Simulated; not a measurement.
# Transmission past a defect: armchair GaN nanoribbon (N = 3, H edges), divacancy of Ga and N

Wanted: the relaxed defect and the transmission past it, beside the channels of the perfect wire.

Method: DFT PBE, plane waves, PAW; relaxation of a wire's period, in the first sound run; inputs show where later runs differ.

**1. The starting structure**

The cell holds 10 atoms: 3 Ga, 3 N and 4 H. Cell: a = 12.854 Å, b = 7.000 Å, c = 5.550 Å, α = 90.0°, β = 90.0°, γ = 90.0°. Vacuum lies along a and b. The structure's axis is c.

As a file:

```cif
data_structure
_symmetry_space_group_name_H-M 'P 1'
_symmetry_Int_Tables_number 1
_cell_length_a 12.8540
_cell_length_b 7.0000
_cell_length_c 5.5500
_cell_angle_alpha 90.000
_cell_angle_beta 90.000
_cell_angle_gamma 90.000
_cell_volume 499.38
loop_
_atom_site_label
_atom_site_type_symbol
_atom_site_fract_x
_atom_site_fract_y
_atom_site_fract_z
_atom_site_occupancy
Ga1 Ga 0.37537 0.50000 0.00000 1
Ga2 Ga 0.62465 0.50000 0.00000 1
N3 N 0.37537 0.50000 0.33333 1
N4 N 0.62465 0.50000 0.33333 1
H5 H 0.30665 0.50000 0.42523 1
H6 H 0.69338 0.50000 0.42523 1
Ga7 Ga 0.50001 0.50000 0.50000 1
N8 N 0.50001 0.50000 0.83333 1
H9 H 0.27229 0.50000 0.86216 1
H10 H 0.72774 0.50000 0.86216 1
```

**2. Relaxing the period**

Band widths follow the bond lengths, so the wire is relaxed first. The atoms and the third cell vector are free; the box across stays fixed as vacuum. A Fermi-Dirac smearing is set since the result may be a metal. The pressure printed is a third of the stress's trace over the whole box, vacuum included; only the stress along the axis is relaxed.

The input, input.yaml:

```yaml
crystal:
  lattice:
    - [12.854, 0.0, 0.0]
    - [0.0, 7.0, 0.0]
    - [0.0, 0.0, 5.55]
  atoms:
    - { symbol: Ga, position: [0.375371003, 0.5, 0.0] }
    - { symbol: Ga, position: [0.624654805, 0.5, 0.0] }
    - { symbol: "N", position: [0.375371003, 0.5, 0.333333333] }
    - { symbol: "N", position: [0.624654805, 0.5, 0.333333333] }
    - { symbol: H, position: [0.306649522, 0.5, 0.425225225] }
    - { symbol: H, position: [0.693376285, 0.5, 0.425225225] }
    - { symbol: Ga, position: [0.500012904, 0.5, 0.5] }
    - { symbol: "N", position: [0.500012904, 0.5, 0.833333333] }
    - { symbol: H, position: [0.272288782, 0.5, 0.862162162] }
    - { symbol: H, position: [0.727737026, 0.5, 0.862162162] }
kpoints:
  mp_grid: { grid: [1, 1, 15] }
scf:
  occupations: { method: fermi_dirac, width: 0.05 }
hamiltonian:
  xc: pbe
relax:
  cell: { fix: [a, b, alpha, beta, gamma] }
  max_steps: 60
```

Command:

```
$ dft run input.yaml --threads 4 --pin off --max-ram 16384MiB --backend cpu --events-out ev --progress --plain --runs-dir out
```

Numbers of over 12 decimals in the logs are rounded to 6 here.

The log of the run:

```text
Engine: dft, aarch64-unknown-linux-gnu
Pseudopotentials: kind: paw
Pseudopotential: Ga, paw, valence charge 13, recommended cutoff 420 eV (normal), Ga.paw
Pseudopotential: N, paw, valence charge 5, recommended cutoff 420 eV (normal), N.paw
Pseudopotential: H, paw, valence charge 1, recommended cutoff 420 eV (normal), H.paw
Functional definition: PBE
  parameter kappa = 0.804
  parameter beta = 0.066725
  exchange = pbe_x(kappa = kappa, mu = beta*pi^2/3)
  correlation = pbe_c(beta = beta)
Crystal: 10 atoms, lattice volume = 499.378 Å³
Basis set: ecut = 420 eV, 9743 PW (Γ), exchange–correlation on 180×96×80 points (8 copies of the dense FFT grid, shifted against one another)
Bands: 39, of which v1, the nominal top of the filled ones, is band 29 counted from 1 (28 counted from 0)
Symmetry: 4 space group operations
Space group: Pmm2 (ITA 25), of the structure as read, at distance tolerance 7.9e-5 Å
k-points: 8 of 15 (time reversal used)
Non-local potential: Ga, projectors of the file, l = 0: 2, l = 1: 2, l = 2: 3, l = 3: 1
Non-local potential: N, projectors of the file, l = 0: 2, l = 1: 2, l = 2: 1
Non-local potential: H, projectors of the file, l = 0: 2, l = 1: 1
PAW form: soft (Blöchl's): semilocal exchange-correlation on the pseudo side does not see the compensation charge
PAW one-centre angular grid: Ga, 590 points (default); XC on 64 Gauss nodes
PAW one-centre angular grid: N, 110 points (default); XC on 64 Gauss nodes
PAW one-centre angular grid: H, 110 points (default); XC on 64 Gauss nodes
Initial density: superposition of atomic densities (neutral atoms: chi_scale 0, normalization atom), corrected by the library's trained network
Initial wavefunctions: pseudopotential atomic-orbital guess
Functional: x = pbe(κ = 0.804, μ = 0.219515), c = pbe(β = 0.066725)
SCF iter   1: F=—  HF=-12564.855835 eV  |F-HF|=—  |Δ(HF+E_count)|=         —  Δρ=1.85e-3  dr2=1.35e-2  ethr=1.77e-3  ⟨swp⟩=8.2  Hψ=1604  notcnv=0  defer=4
preconditioner: auto → Resta (q_TF=auto, 1.906 Å⁻¹)  ε∞=1.7  [insulator: Δε(μ)=3.562 eV  Ē_g=14.808 eV  σ=0.050 eV  W_gap=1.00  n_scr=60 (ndim 8)  ℏωp=12.7 eV  f_vac=0.691  D(μ)=0.00/eV (n_scr^D=0)  ε∞_Penn≈1.7  vacuum switching on, ρ_ref=1.6e-2 e/Å³]
SCF iter   2: F=—  HF=-12564.863727 eV  |F-HF|=—  |Δ(HF+E_count)|=   7.89e-3  Δρ=9.41e-4  dr2=4.41e-3  ethr=2.32e-5  ⟨swp⟩=2.1  Hψ=579  notcnv=0  defer=20
SCF iter   3: F=—  HF=-12564.865734 eV  |F-HF|=—  |Δ(HF+E_count)|=   2.01e-3  Δρ=5.14e-4  dr2=1.11e-3  ethr=7.60e-6  ⟨swp⟩=2.0  Hψ=523  notcnv=0  defer=20
SCF iter   4: F=—  HF=-12564.866502 eV  |F-HF|=—  |Δ(HF+E_count)|=   7.68e-4  Δρ=2.00e-4  dr2=1.98e-4  ethr=1.92e-6  ⟨swp⟩=2.0  Hψ=456  notcnv=0  defer=20
SCF iter   5: F=—  HF=-12564.866611 eV  |F-HF|=—  |Δ(HF+E_count)|=   1.09e-4  Δρ=4.58e-5  dr2=1.17e-5  ethr=3.42e-7  ⟨swp⟩=2.0  Hψ=484  notcnv=0  defer=20
SCF iter   6: F=—  HF=-12564.866541 eV  |F-HF|=—  |Δ(HF+E_count)|=   7.05e-5  Δρ=1.78e-5  dr2=1.38e-6  ethr=2.02e-8  ⟨swp⟩=2.9  Hψ=565  notcnv=0  defer=20
SCF iter   7: F=—  HF=-12564.866541 eV  |F-HF|=—  |Δ(HF+E_count)|=   8.67e-7  Δρ=6.63e-6  dr2=1.86e-7  ethr=2.39e-9  ⟨swp⟩=2.0  Hψ=522  notcnv=0  defer=20
SCF iter   8: F=-12564.866542 eV  HF=-12564.866542 eV  |F-HF|=3.88e-8  |Δ(HF+E_count)|=   1.32e-7  Δρ=1.98e-6  dr2=1.89e-8  ethr=1.72e-10  ⟨swp⟩=4.8  Hψ=1054  notcnv=0
SCF 1 converged in 8 iterations: F = -12564.866542 eV  dr2 = 1.89e-8
  greatest PAW one-centre occupation: 0.996 electrons in one spin orbital (limit 2), on the Ga atom at site 6 (counted from 0), in its partial waves of l = 2
relax step   1: F+E_penalty+E_count = -12564.86654166 eV  Δ(F+E_penalty+E_count) = +0.000e0 eV  max|allowed force component| = 6.385e-1 eV/Å  Δτ_max = 0.0000 Å  P = -0.002 GPa  Ω = 499.378 Å³  fix = [a, b, alpha, beta, gamma]  reactions: a -0.075, b +0.126 GPa  (8 SCF iters, dr2 threshold 1.00e-7 eV, accepted)
Crystal: 10 atoms, lattice volume = 500.686 Å³
Basis set: ecut = 420 eV, 9775 PW (Γ), exchange–correlation on 180×96×80 points (8 copies of the dense FFT grid, shifted against one another)
Initial density: handed on by an earlier stage of this run
Initial wavefunctions: those handed on with the density
iter 1 solved again at ethr=1.25e-4 eV; its pass at ethr=3.10e-3 eV (dr2=7.25e-2 eV) is discarded
SCF iter   1: F=—  HF=-12564.982160 eV  |F-HF|=—  |Δ(HF+E_count)|=         —  Δρ=4.16e-3  dr2=7.81e-2  ethr=1.25e-4  ⟨swp⟩=2.1  Hψ=1550  notcnv=0
preconditioner: auto → Resta (q_TF=auto, 1.905 Å⁻¹)  ε∞=1.7  [insulator: Δε(μ)=3.646 eV  Ē_g=14.808 eV  σ=0.050 eV  W_gap=1.00  n_scr=60 (ndim 8)  ℏωp=12.6 eV  f_vac=0.692  D(μ)=0.00/eV (n_scr^D=0)  ε∞_Penn≈1.7  vacuum switching on, ρ_ref=1.6e-2 e/Å³]
SCF iter   2: F=—  HF=-12564.961628 eV  |F-HF|=—  |Δ(HF+E_count)|=   2.05e-2  Δρ=1.94e-3  dr2=9.91e-3  ethr=1.25e-4  ⟨swp⟩=2.8  Hψ=498  notcnv=0
SCF iter   3: F=—  HF=-12564.960714 eV  |F-HF|=—  |Δ(HF+E_count)|=   9.13e-4  Δρ=9.48e-4  dr2=3.34e-3  ethr=1.71e-5  ⟨swp⟩=2.0  Hψ=544  notcnv=0
SCF iter   4: F=—  HF=-12564.960246 eV  |F-HF|=—  |Δ(HF+E_count)|=   4.68e-4  Δρ=3.34e-4  dr2=2.80e-4  ethr=5.75e-6  ⟨swp⟩=2.0  Hψ=434  notcnv=0
SCF iter   5: F=—  HF=-12564.960241 eV  |F-HF|=—  |Δ(HF+E_count)|=   4.86e-6  Δρ=1.34e-4  dr2=8.46e-5  ethr=4.83e-7  ⟨swp⟩=2.0  Hψ=540  notcnv=0
SCF iter   6: F=—  HF=-12564.960232 eV  |F-HF|=—  |Δ(HF+E_count)|=   9.12e-6  Δρ=2.51e-5  dr2=2.25e-6  ethr=1.46e-7  ⟨swp⟩=2.0  Hψ=433  notcnv=0
SCF iter   7: F=-12564.960233 eV  HF=-12564.960234 eV  |F-HF|=1.14e-7  |Δ(HF+E_count)|=   1.39e-6  Δρ=8.38e-6  dr2=2.55e-7  ethr=1.72e-9  ⟨swp⟩=5.0  Hψ=1101  notcnv=0
SCF 2 converged in 7 iterations: F = -12564.960233 eV  dr2 = 2.55e-7
relax step   2: F+E_penalty+E_count = -12564.96023347 eV  Δ(F+E_penalty+E_count) = -9.369e-2 eV  max|allowed force component| = 2.465e-1 eV/Å  Δτ_max = 0.0474 Å  P = -0.016 GPa  Ω = 500.686 Å³  energy of the carried Pulay correction = -6.694e-4 eV  fix = [a, b, alpha, beta, gamma]  reactions: a -0.058, b +0.125 GPa  (7 SCF iters, dr2 threshold 1.00e-6 eV, accepted)
Crystal: 10 atoms, lattice volume = 502.442 Å³
Basis set: ecut = 420 eV, 9835 PW (Γ), exchange–correlation on 180×96×80 points (8 copies of the dense FFT grid, shifted against one another)
iter 1 solved again at ethr=2.48e-5 eV; its pass at ethr=3.10e-3 eV (dr2=1.44e-2 eV) is discarded
SCF iter   1: F=—  HF=-12564.971390 eV  |F-HF|=—  |Δ(HF+E_count)|=         —  Δρ=1.76e-3  dr2=1.20e-2  ethr=2.48e-5  ⟨swp⟩=2.2  Hψ=1526  notcnv=0
preconditioner: auto → Resta (q_TF=auto, 1.904 Å⁻¹)  ε∞=1.7  [insulator: Δε(μ)=3.631 eV  Ē_g=14.794 eV  σ=0.050 eV  W_gap=1.00  n_scr=60 (ndim 8)  ℏωp=12.6 eV  f_vac=0.691  D(μ)=0.00/eV (n_scr^D=0)  ε∞_Penn≈1.7  vacuum switching on, ρ_ref=1.6e-2 e/Å³]
SCF iter   2: F=—  HF=-12564.968398 eV  |F-HF|=—  |Δ(HF+E_count)|=   2.99e-3  Δρ=7.41e-4  dr2=1.31e-3  ethr=2.07e-5  ⟨swp⟩=2.0  Hψ=400  notcnv=0
SCF iter   3: F=—  HF=-12564.968399 eV  |F-HF|=—  |Δ(HF+E_count)|=   1.05e-6  Δρ=3.86e-4  dr2=6.75e-4  ethr=2.27e-6  ⟨swp⟩=2.0  Hψ=544  notcnv=0
SCF iter   4: F=—  HF=-12564.968279 eV  |F-HF|=—  |Δ(HF+E_count)|=   1.20e-4  Δρ=1.35e-4  dr2=4.94e-5  ethr=1.16e-6  ⟨swp⟩=2.0  Hψ=400  notcnv=0
SCF iter   5: F=—  HF=-12564.968288 eV  |F-HF|=—  |Δ(HF+E_count)|=   8.73e-6  Δρ=4.28e-5  dr2=8.91e-6  ethr=8.52e-8  ⟨swp⟩=2.0  Hψ=492  notcnv=0
SCF iter   6: F=-12564.968288 eV  HF=-12564.968287 eV  |F-HF|=9.16e-8  |Δ(HF+E_count)|=   4.89e-7  Δρ=1.09e-5  dr2=4.31e-7  ethr=1.72e-9  ⟨swp⟩=3.1  Hψ=1191  notcnv=0
SCF 3 converged in 6 iterations: F = -12564.968288 eV  dr2 = 4.31e-7
relax step   3: F+E_penalty+E_count = -12564.96828757 eV  Δ(F+E_penalty+E_count) = -8.054e-3 eV  max|allowed force component| = 1.047e-1 eV/Å  Δτ_max = 0.0226 Å  P = +0.034 GPa  Ω = 502.442 Å³  energy of the carried Pulay correction = -1.566e-3 eV  fix = [a, b, alpha, beta, gamma]  reactions: a +0.033, b +0.123 GPa  (6 SCF iters, dr2 threshold 1.00e-6 eV, accepted)
[...]
relax step   4: F+E_penalty+E_count = -12564.96866452 eV  Δ(F+E_penalty+E_count) = -3.769e-4 eV  max|allowed force component| = 4.249e-2 eV/Å  Δτ_max = 0.0088 Å  P = +0.029 GPa  Ω = 502.891 Å³  energy of the carried Pulay correction = -1.795e-3 eV  fix = [a, b, alpha, beta, gamma]  reactions: a -0.030, b +0.122 GPa  (5 SCF iters, dr2 threshold 6.85e-7 eV, accepted)
[...]
relax step   5: F+E_penalty+E_count = -12564.96857683 eV  Δ(F+E_penalty+E_count) = +8.769e-5 eV  max|allowed force component| = 2.229e-2 eV/Å  Δτ_max = 0.0043 Å  P = +0.046 GPa  Ω = 503.425 Å³  energy of the carried Pulay correction = -2.066e-3 eV  fix = [a, b, alpha, beta, gamma]  reactions: a +0.013, b +0.122 GPa  (6 SCF iters, dr2 threshold 1.13e-7 eV, accepted)
[...]
relax step   6: F+E_penalty+E_count = -12564.96860897 eV  Δ(F+E_penalty+E_count) = -3.214e-5 eV  max|allowed force component| = 4.118e-3 eV/Å  Δτ_max = 0.0009 Å  P = +0.043 GPa  Ω = 503.392 Å³  energy of the carried Pulay correction = -2.049e-3 eV  fix = [a, b, alpha, beta, gamma]  reactions: a +0.008, b +0.122 GPa  (5 SCF iters, dr2 threshold 3.10e-8 eV, accepted)
Initial wavefunctions: pseudopotential atomic-orbital guess (no wavefunctions were taken with the density)
iter 1 solved again at ethr=2.63e-7 eV; its pass at ethr=3.10e-3 eV (dr2=1.52e-4 eV) is discarded
SCF iter   1: F=—  HF=-12564.965003 eV  |F-HF|=—  |Δ(HF+E_count)|=         —  Δρ=1.10e-4  dr2=1.81e-6  ethr=2.63e-7  ⟨swp⟩=3.1  Hψ=2492  notcnv=0
preconditioner: auto → Resta (q_TF=auto, 1.903 Å⁻¹)  ε∞=1.7  [insulator: Δε(μ)=3.640 eV  Ē_g=14.781 eV  σ=0.050 eV  W_gap=1.00  n_scr=60 (ndim 8)  ℏωp=12.6 eV  f_vac=0.691  D(μ)=0.00/eV (n_scr^D=0)  ε∞_Penn≈1.7  vacuum switching on, ρ_ref=1.6e-2 e/Å³]
SCF iter   2: F=—  HF=-12564.968839 eV  |F-HF|=—  |Δ(HF+E_count)|=   3.84e-3  Δρ=5.52e-5  dr2=5.50e-7  ethr=3.12e-9  ⟨swp⟩=2.0  Hψ=613  notcnv=0
SCF iter   3: F=—  HF=-12564.970394 eV  |F-HF|=—  |Δ(HF+E_count)|=   1.56e-3  Δρ=1.95e-5  dr2=1.64e-7  ethr=9.48e-10  ⟨swp⟩=3.0  Hψ=566  notcnv=0
SCF iter   4: F=—  HF=-12564.970722 eV  |F-HF|=—  |Δ(HF+E_count)|=   3.28e-4  Δρ=2.34e-6  dr2=2.20e-8  ethr=2.83e-10  ⟨swp⟩=3.0  Hψ=541  notcnv=0
SCF iter   5: F=—  HF=-12564.970728 eV  |F-HF|=—  |Δ(HF+E_count)|=   6.58e-6  Δρ=1.72e-6  dr2=1.79e-8  ethr=3.80e-11  ⟨swp⟩=2.6  Hψ=549  notcnv=0
SCF iter   6: F=—  HF=-12564.970729 eV  |F-HF|=—  |Δ(HF+E_count)|=   7.08e-7  Δρ=4.01e-7  dr2=8.76e-10  ethr=3.09e-11  ⟨swp⟩=2.0  Hψ=400  notcnv=0
SCF iter   7: F=-12564.970729 eV  HF=-12564.970729 eV  |F-HF|=5.36e-9  |Δ(HF+E_count)|=   1.11e-7  Δρ=1.12e-7  dr2=5.67e-11  ethr=1.00e-12  ⟨swp⟩=4.0  Hψ=1238  notcnv=0
SCF 7 converged in 7 iterations: F = -12564.970729 eV  dr2 = 5.67e-11
relax step   7: F+E_penalty+E_count = -12564.97072928 eV  Δ(F+E_penalty+E_count) = -2.120e-3 eV  max|allowed force component| = 3.496e-3 eV/Å  Δτ_max = 0.0000 Å  P = +0.048 GPa  Ω = 503.392 Å³  fix = [a, b, alpha, beta, gamma]  reactions: a +0.006, b +0.132 GPa  stress off target by 5.67e-3 GPa on what of the cell is left free  SCF on the basis re-selected at this cell (its energy is not comparable with the rows above)  (7 SCF iters)
basis re-selected at this cell: Δ(F+E_penalty+E_count) = -2.120e-3 eV, ΔP = +0.005 GPa vs the last step (what re-selecting the basis moved, of the pressure what is left beyond the Pulay correction that the steps carried, after the strain that the cell walked since its last selection, with what the two solves' SCF thresholds leave and, on support functions, any second-order correction that the steps lacked; it is no m [...]
SCF converged after 7 iterations
Free energy (F): -12564.970729 eV
Harris-Foulkes:  -12564.970729 eV  (|F-HF|=5.36e-9)
Internal energy: -12564.970729 eV  (E = F + TS)
E sigma→0 (E₀):  -12564.970729 eV
Fermi energy:    -1.508515 eV
--- Per-component energies (eV) ---
  E_band       = -733.663140
  E_kinetic    = 789.076882
  E_local      = -17993.156047  (includes V_loc(G=0)·N_el)
  E_nonlocal   = 1421.767243
  E_hartree    = 8395.229060
  E_xc         = -418.350396
  E_vxc        = -442.417915  (∫ρ·V_xc dr)
  E_paw        = -6354.387186  (= ΣΔE_a)
  E_vpaw       = -1299.385812  (= ΣTr[D̂ρ^β])
  E_aug_tail   = -0.005173  (compensation charges beyond the density's cutoff)
  E_ewald      = 1594.854888
  E_smearing   = -0.000000  (= −TS)
  E_closure    = 0.000000  (closes the sum)
  Σ components = -12564.970729   (vs F -12564.970729, Δ=0.00e0)
--- Forces (eV/Å), atoms counted from 1 ---
  atom   1  Ga    -0.00019712     0.00000000     0.00147771
  atom   2  Ga     0.00019712     0.00000000     0.00147771
  atom   3  N     -0.00241531     0.00000000    -0.00349567
  atom   4  N      0.00241531     0.00000000    -0.00349567
  atom   5  H      0.00013430     0.00000000     0.00035279
  atom   6  H     -0.00013430     0.00000000     0.00035279
  atom   7  Ga     0.00000000     0.00000000     0.00305592
  atom   8  N      0.00000000     0.00000000     0.00072580
  atom   9  H      0.00002961     0.00000000    -0.00022594
  atom  10  H     -0.00002961     0.00000000    -0.00022594
  max |Σ_I F_I| component: 4.98e-7 eV/Å
--- Stress (GPa, compression-positive) ---
        0.005556       0.000000       0.000000
        0.000000       0.131929       0.000000
        0.000000       0.000000       0.005670
  P = ⅓ Tr σ = 0.0477 GPa (0.477 kbar)
--- Relaxed structure (6 steps of the walk, 6 accepted, 1 SCFs on fresh bases) ---
  F+E_penalty+E_count = -12564.97072928 eV   max|allowed force component| = 3.496e-3 eV/Å   (the final SCF, on the basis selected at the relaxed cell)
  cell:  # Å, volume = 503.3922 Å³
    - [12.854, 0.0, 0.0]
    - [0.0, 7.0, 0.0]
    - [0.0, 0.0, 5.594614]
  atoms:
    - { symbol: Ga, position: [0.373813, 0.5, 0.00112218] }
    - { symbol: Ga, position: [0.626213, 0.5, 0.00112218] }
    - { symbol: N, position: [0.380441, 0.5, 0.328503] }
    - { symbol: N, position: [0.619585, 0.5, 0.328503] }
    - { symbol: H, position: [0.311505, 0.5, 0.418122] }
    - { symbol: H, position: [0.688521, 0.5, 0.418122] }
    - { symbol: Ga, position: [0.5000129039, 0.5, 0.509732] }
    - { symbol: N, position: [0.5000129039, 0.5, 0.840669] }
    - { symbol: H, position: [0.268342, 0.5, 0.864439] }
    - { symbol: H, position: [0.731684, 0.5, 0.864439] }
```

It took 25 s on 4 threads of Arm Neoverse V1, shared host; peak memory 0.82 GiB; 91 s of CPU time.

Relaxation path:

```
step  energy less that of the first step (eV)  largest force component (eV/Å)  pressure (GPa)  volume (Å³)
   1                                   0.0000                          0.6385            0.00       499.38
   2                                  -0.0937                          0.2465           -0.02       500.69
   3                                  -0.1017                          0.1047            0.03       502.44
   4                                  -0.1021                          0.0425            0.03       502.89
   5                                  -0.1020                          0.0223            0.05       503.43
   6                                  -0.1021                          0.0041            0.04       503.39
  7*                                  -0.1042                          0.0035            0.05       503.39
```

Relaxation steps marked * repeat the geometry before them on a plane-wave basis chosen anew for their cell, so energy and pressure can jump there.

Forces are held to the 4 operations that the run works with; a distortion that breaks them can't arise in this run.

```
cell as run  before  after  change
      c (Å)   5.550  5.595  +0.8 %
```

The atoms that moved most (Å, along periodic axes as changes of fractional coordinates times the final cell, across vacuum about the mean position):

```
atom      dx     dy      dz  length
  H5   0.062  0.000  -0.040   0.074
  H6  -0.062  0.000  -0.040   0.074
  N4  -0.065  0.000  -0.027   0.071
  N3   0.065  0.000  -0.027   0.071
 Ga7   0.000  0.000   0.054   0.054
  H9  -0.051  0.000   0.013   0.052
 H10   0.051  0.000   0.013   0.052
  N8   0.000  0.000   0.041   0.041
```

The relaxed structure:

```cif
data_structure
_symmetry_space_group_name_H-M 'P 1'
_symmetry_Int_Tables_number 1
_cell_length_a 12.8540
_cell_length_b 7.0000
_cell_length_c 5.5946
_cell_angle_alpha 90.000
_cell_angle_beta 90.000
_cell_angle_gamma 90.000
_cell_volume 503.39
loop_
_atom_site_label
_atom_site_type_symbol
_atom_site_fract_x
_atom_site_fract_y
_atom_site_fract_z
_atom_site_occupancy
Ga1 Ga 0.37381 0.50000 0.00112 1
Ga2 Ga 0.62621 0.50000 0.00112 1
N3 N 0.38044 0.50000 0.32850 1
N4 N 0.61958 0.50000 0.32850 1
H5 H 0.31151 0.50000 0.41812 1
H6 H 0.68852 0.50000 0.41812 1
Ga7 Ga 0.50001 0.50000 0.50973 1
N8 N 0.50001 0.50000 0.84067 1
H9 H 0.26834 0.50000 0.86444 1
H10 H 0.73168 0.50000 0.86444 1
```

This step gave:

* cell length along the wire: 5.595 Å

The cell's length comes to 5.595 Å with spin left out.

(Part 1 of 4 ends here.)

[Logs are printed without paths, hosts, clocks, repeated set-up lines and the standing remarks that a program may print on its own settings, such as how far it seeks lower states.]

[Hosts, paths, dates, database ids (printed as entryN), source tags and the programs' standing remarks are cut or masked in the printed files.]
